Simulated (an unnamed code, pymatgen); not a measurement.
**Simulating diffraction from Ti3Mo**

Aim: the powder lines of Ti3Mo, from the structure by a short script. A made-up structure: cell and coordinates come from a PBE relaxation of a made-up starting structure.

Library: pymatgen 2026.9.24; kinematic powder X-ray diffraction, neutral independent atoms without anomalous dispersion, Lorentz-polarisation factor of an unpolarised beam without monochromator. For the neutron runs: kinematic powder neutron diffraction, constant wavelength, bound coherent scattering lengths of natural elements, Lorentz factor 1/(sin² θ cos θ), nuclear scattering alone.

## Run 1: Cu Kα1 X-rays, λ = 1.54056 Å

Contents of sample.cif:

```cif
data_sample
_cell_length_a 3.78247
_cell_length_b 3.78247
_cell_length_c 9.24915
_cell_angle_alpha 90.0000
_cell_angle_beta 90.0000
_cell_angle_gamma 90.0000
_space_group_name_H-M_alt 'I4/mmm'
_space_group_IT_number 139
loop_
_space_group_symop_operation_xyz
  'x,y,z'
  '-x,-y,-z'
  '-y,x,z'
  'y,-x,-z'
  '-x,-y,z'
  'x,y,-z'
  'y,-x,z'
  '-y,x,-z'
  'x,-y,-z'
  '-x,y,z'
  '-y,-x,-z'
  'y,x,z'
  '-x,y,-z'
  'x,-y,z'
  'y,x,-z'
  '-y,-x,z'
  'x+1/2,y+1/2,z+1/2'
  '-x+1/2,-y+1/2,-z+1/2'
  '-y+1/2,x+1/2,z+1/2'
  'y+1/2,-x+1/2,-z+1/2'
  '-x+1/2,-y+1/2,z+1/2'
  'x+1/2,y+1/2,-z+1/2'
  'y+1/2,-x+1/2,z+1/2'
  '-y+1/2,x+1/2,-z+1/2'
  'x+1/2,-y+1/2,-z+1/2'
  '-x+1/2,y+1/2,z+1/2'
  '-y+1/2,-x+1/2,-z+1/2'
  'y+1/2,x+1/2,z+1/2'
  '-x+1/2,y+1/2,-z+1/2'
  'x+1/2,-y+1/2,z+1/2'
  'y+1/2,x+1/2,-z+1/2'
  '-y+1/2,-x+1/2,z+1/2'
loop_
_atom_site_label
_atom_site_type_symbol
_atom_site_fract_x
_atom_site_fract_y
_atom_site_fract_z
_atom_site_occupancy
  Mo1 Mo 0.000000 0.000000 0.000000 1
  Ti1 Ti 0.500000 0.500000 0.000000 1
  Ti2 Ti 0.500000 0.000000 0.250000 1
```

File run.py:

```python
from pymatgen.analysis.diffraction.xrd import XRDCalculator
from pymatgen.io.cif import CifParser

s = CifParser("sample.cif", occupancy_tolerance=1.01).parse_structures(primitive=False)[0]
print(s.composition.formula, "|", len(s), "sites | density %.3f g/cm^3" % s.density)
calc = XRDCalculator(wavelength="CuKa1", debye_waller_factors={"Mo": 1.07, "Ti": 1.3})
pat = calc.get_pattern(s, two_theta_range=(5, 85))
print("2theta      d       I   hkl x multiplicity")
for tt, d, i, hkls in zip(pat.x, pat.d_hkls, pat.y, pat.hkls):
    if i >= 1:
        print("%7.3f %7.4f %7.2f  " % (tt, d, i) + " ".join("(" + " ".join(map(str, h["hkl"])) + ")x%d" % h["multiplicity"] for h in hkls))
```

```console
$ python run.py
```

```text
Ti6 Mo2 | 8 sites | density 6.012 g/cm^3
2theta      d       I   hkl x multiplicity
 19.176  4.6246    7.21  (0 0 2)x2
 25.420  3.5010   14.70  (1 0 1)x8
 33.476  2.6746    3.57  (1 1 0)x4
 37.607  2.3898    5.15  (1 0 3)x8
 38.865  2.3153  100.00  (1 1 2)x8
 38.917  2.3123   24.89  (0 0 4)x2
 48.069  1.8912   24.56  (2 0 0)x4
 52.212  1.7505    1.90  (2 0 2)x8
 52.253  1.7492    1.89  (1 1 4)x8
 55.151  1.6640    3.19  (2 1 1)x16
 55.231  1.6618    1.59  (1 0 5)x8
 62.584  1.4830    2.13  (2 1 3)x16
 63.494  1.4639   17.94  (2 0 4)x8
 70.339  1.3373    6.16  (2 2 0)x4
 70.443  1.3356   12.25  (1 1 6)x8
 76.202  1.2483    1.17  (2 1 5)x16
 83.391  1.1580   13.69  (3 1 2)x16
 83.424  1.1576    6.84  (2 2 4)x8
 83.556  1.1561    1.70  (0 0 8)x2
```

It took 2.8 s on 4 threads of AMD EPYC 7R13 Processor (Zen 3), on a shared host, peak memory 0.18 GiB.

19 lines are printed; the strongest is 112 at 38.87° (d = 2.315 Å).

## Run 2: neutrons of λ = 1.909 Å

run.py:

```python
from pymatgen.analysis.diffraction.neutron import NDCalculator
from pymatgen.core import Lattice, Structure

s = Structure.from_spacegroup(
    "I4/mmm", Lattice.tetragonal(3.78247, 9.24915),
    ["Mo", "Ti", "Ti"],
    [[0, 0, 0],
     [0.5, 0.5, 0],
     [0.5, 0, 0.25]], tol=1e-3)
print(s.composition.formula, "|", len(s), "sites | density %.3f g/cm^3" % s.density)
calc = NDCalculator(wavelength=1.909, debye_waller_factors={"Mo": 0.36, "Ti": 0.46})
pat = calc.get_pattern(s, two_theta_range=(5, 90))
from math import pi
print("  2theta        Q        d        I  hkl")
for tt, d, i, hkls in zip(pat.x, pat.d_hkls, pat.y, pat.hkls):
    if i >= 0.5:
        print(f"{tt:8.3f} {2 * pi / d:8.4f} {d:8.4f} {i:8.2f}  " + " ".join("(" + " ".join(map(str, h["hkl"])) + ")x%d" % h["multiplicity"] for h in hkls))
```

```console
$ python run.py
```

```text
Ti6 Mo2 | 8 sites | density 6.012 g/cm^3
  2theta        Q        d        I  hkl
  23.823   1.3587   4.6246    43.19  (0 0 2)x2
  31.642   1.7947   3.5010   100.00  (1 0 1)x8
  41.817   2.3492   2.6746    29.71  (1 1 0)x4
  47.083   2.6292   2.3898    48.01  (1 0 3)x8
  48.694   2.7138   2.3153     5.55  (1 1 2)x8
  48.761   2.7173   2.3123     1.38  (0 0 4)x2
  60.622   3.3223   1.8912     1.90  (2 0 0)x4
  66.086   3.5893   1.7505    27.34  (2 0 2)x8
  66.141   3.5920   1.7492    27.31  (1 1 4)x8
  70.007   3.7760   1.6640    50.22  (2 1 1)x16
  70.114   3.7811   1.6618    25.06  (1 0 5)x8
  76.514   4.0760   1.5415     5.55  (0 0 6)x2
  80.125   4.2368   1.4830    41.92  (2 1 3)x16
  81.387   4.2920   1.4639     2.43  (2 0 4)x8
```

It took 3.2 s on 4 threads of AMD EPYC 7R13 Processor (Zen 3), with other jobs on the host, peak memory 0.18 GiB.

14 lines are printed; the strongest is 101 at 31.64° (d = 3.501 Å).

## Run 3

run.py:

```python
from pymatgen.analysis.diffraction.xrd import XRDCalculator
from pymatgen.io.cif import CifParser

s = CifParser("sample.cif", occupancy_tolerance=1.01).parse_structures(primitive=False)[0]
print(s.composition.formula, "|", len(s), "sites | density %.3f g/cm^3" % s.density)
calc = XRDCalculator(wavelength=0.154)
pat = calc.get_pattern(s, two_theta_range=(10, 90))
rows = sorted(zip(pat.y, pat.x, pat.d_hkls, pat.hkls), key=lambda r: -r[0])[:25]
print("the strongest lines\n     I   2theta       d  hkl")
for i, tt, d, hkls in rows:
    print("%6.1f %8.3f %7.4f  " % (i, tt, d) + " ".join("(" + " ".join(map(str, h["hkl"])) + ")x%d" % h["multiplicity"] for h in hkls))
```

```console
$ python run.py
```

```text
Ti6 Mo2 | 8 sites | density 6.012 g/cm^3
the strongest lines
     I   2theta       d  hkl
 100.0   11.126  0.7943  (4 2 4)x16
  76.8   12.069  0.7324  (5 1 2)x16
  76.5   12.082  0.7317  (3 1 10)x16
  69.9   10.092  0.8754  (3 3 2)x8
  69.9   10.094  0.8753  (4 0 4)x8
  69.7   10.102  0.8746  (2 2 8)x8
  69.6   10.107  0.8741  (1 1 10)x8
  62.0   10.447  0.8458  (4 2 0)x8
  61.8   12.954  0.6826  (4 2 8)x16
  58.1   13.230  0.6684  (5 1 6)x16
  51.6   13.768  0.6424  (5 3 2)x16
  45.4   11.452  0.7718  (3 3 6)x8
  42.9   16.664  0.5314  (5 5 2)x8 (7 1 2)x16
  41.8   14.799  0.5979  (5 3 6)x16
  38.3   12.077  0.7320  (4 0 8)x8
  38.0   62.567  0.1483  (25 5 2)x16 (23 11 2)x16 (19 17 2)x16
  37.9   62.853  0.1477  (25 5 6)x16 (23 11 6)x16 (19 17 6)x16
  37.9   15.284  0.5790  (6 2 4)x16
  37.8   15.293  0.5787  (5 1 10)x16
  37.8   63.423  0.1465  (25 5 10)x16 (23 11 10)x16 (19 17 10)x16
  37.8   15.303  0.5783  (3 1 14)x16
  37.5   64.272  0.1448  (25 5 14)x16 (23 11 14)x16 (19 17 14)x16
  37.2   65.395  0.1425  (25 5 18)x16 (23 11 18)x16 (19 17 18)x16
  36.6   66.785  0.1399  (25 5 22)x16 (23 11 22)x16 (19 17 22)x16
  36.0   15.536  0.5697  (4 2 12)x16
```

Time and hardware: 12 s on 4 threads of AMD EPYC 7R13 Processor (Zen 3) (shared host), peak memory 0.43 GiB.

What went wrong?

The fault: wavelength typed in nm, read as angstrom. Wavelengths are read in Å: 0.154 nm is 1.54 Å. At a tenth of the wavelength every line of note sits under 10° and the range holds only very high orders. This output isn't the pattern of the compound under the conditions meant.

**Reading.** The cell of run 1 is tetragonal, I4/mmm. All indices obey h+k+l=2n, so the lattice is body-centred (I). The space group sets no further condition on zones or rows. Absences alone leave I4, I-4, I4/m, I422, I4mm, I-4m2, I-42m and I4/mmm; intensities must choose among them.

[Logs are printed without paths, hosts, clocks, repeated set-up lines and the standing remarks that a program may print on its own settings, such as how far it seeks lower states.]

[A formula made up here can match a known compound.]
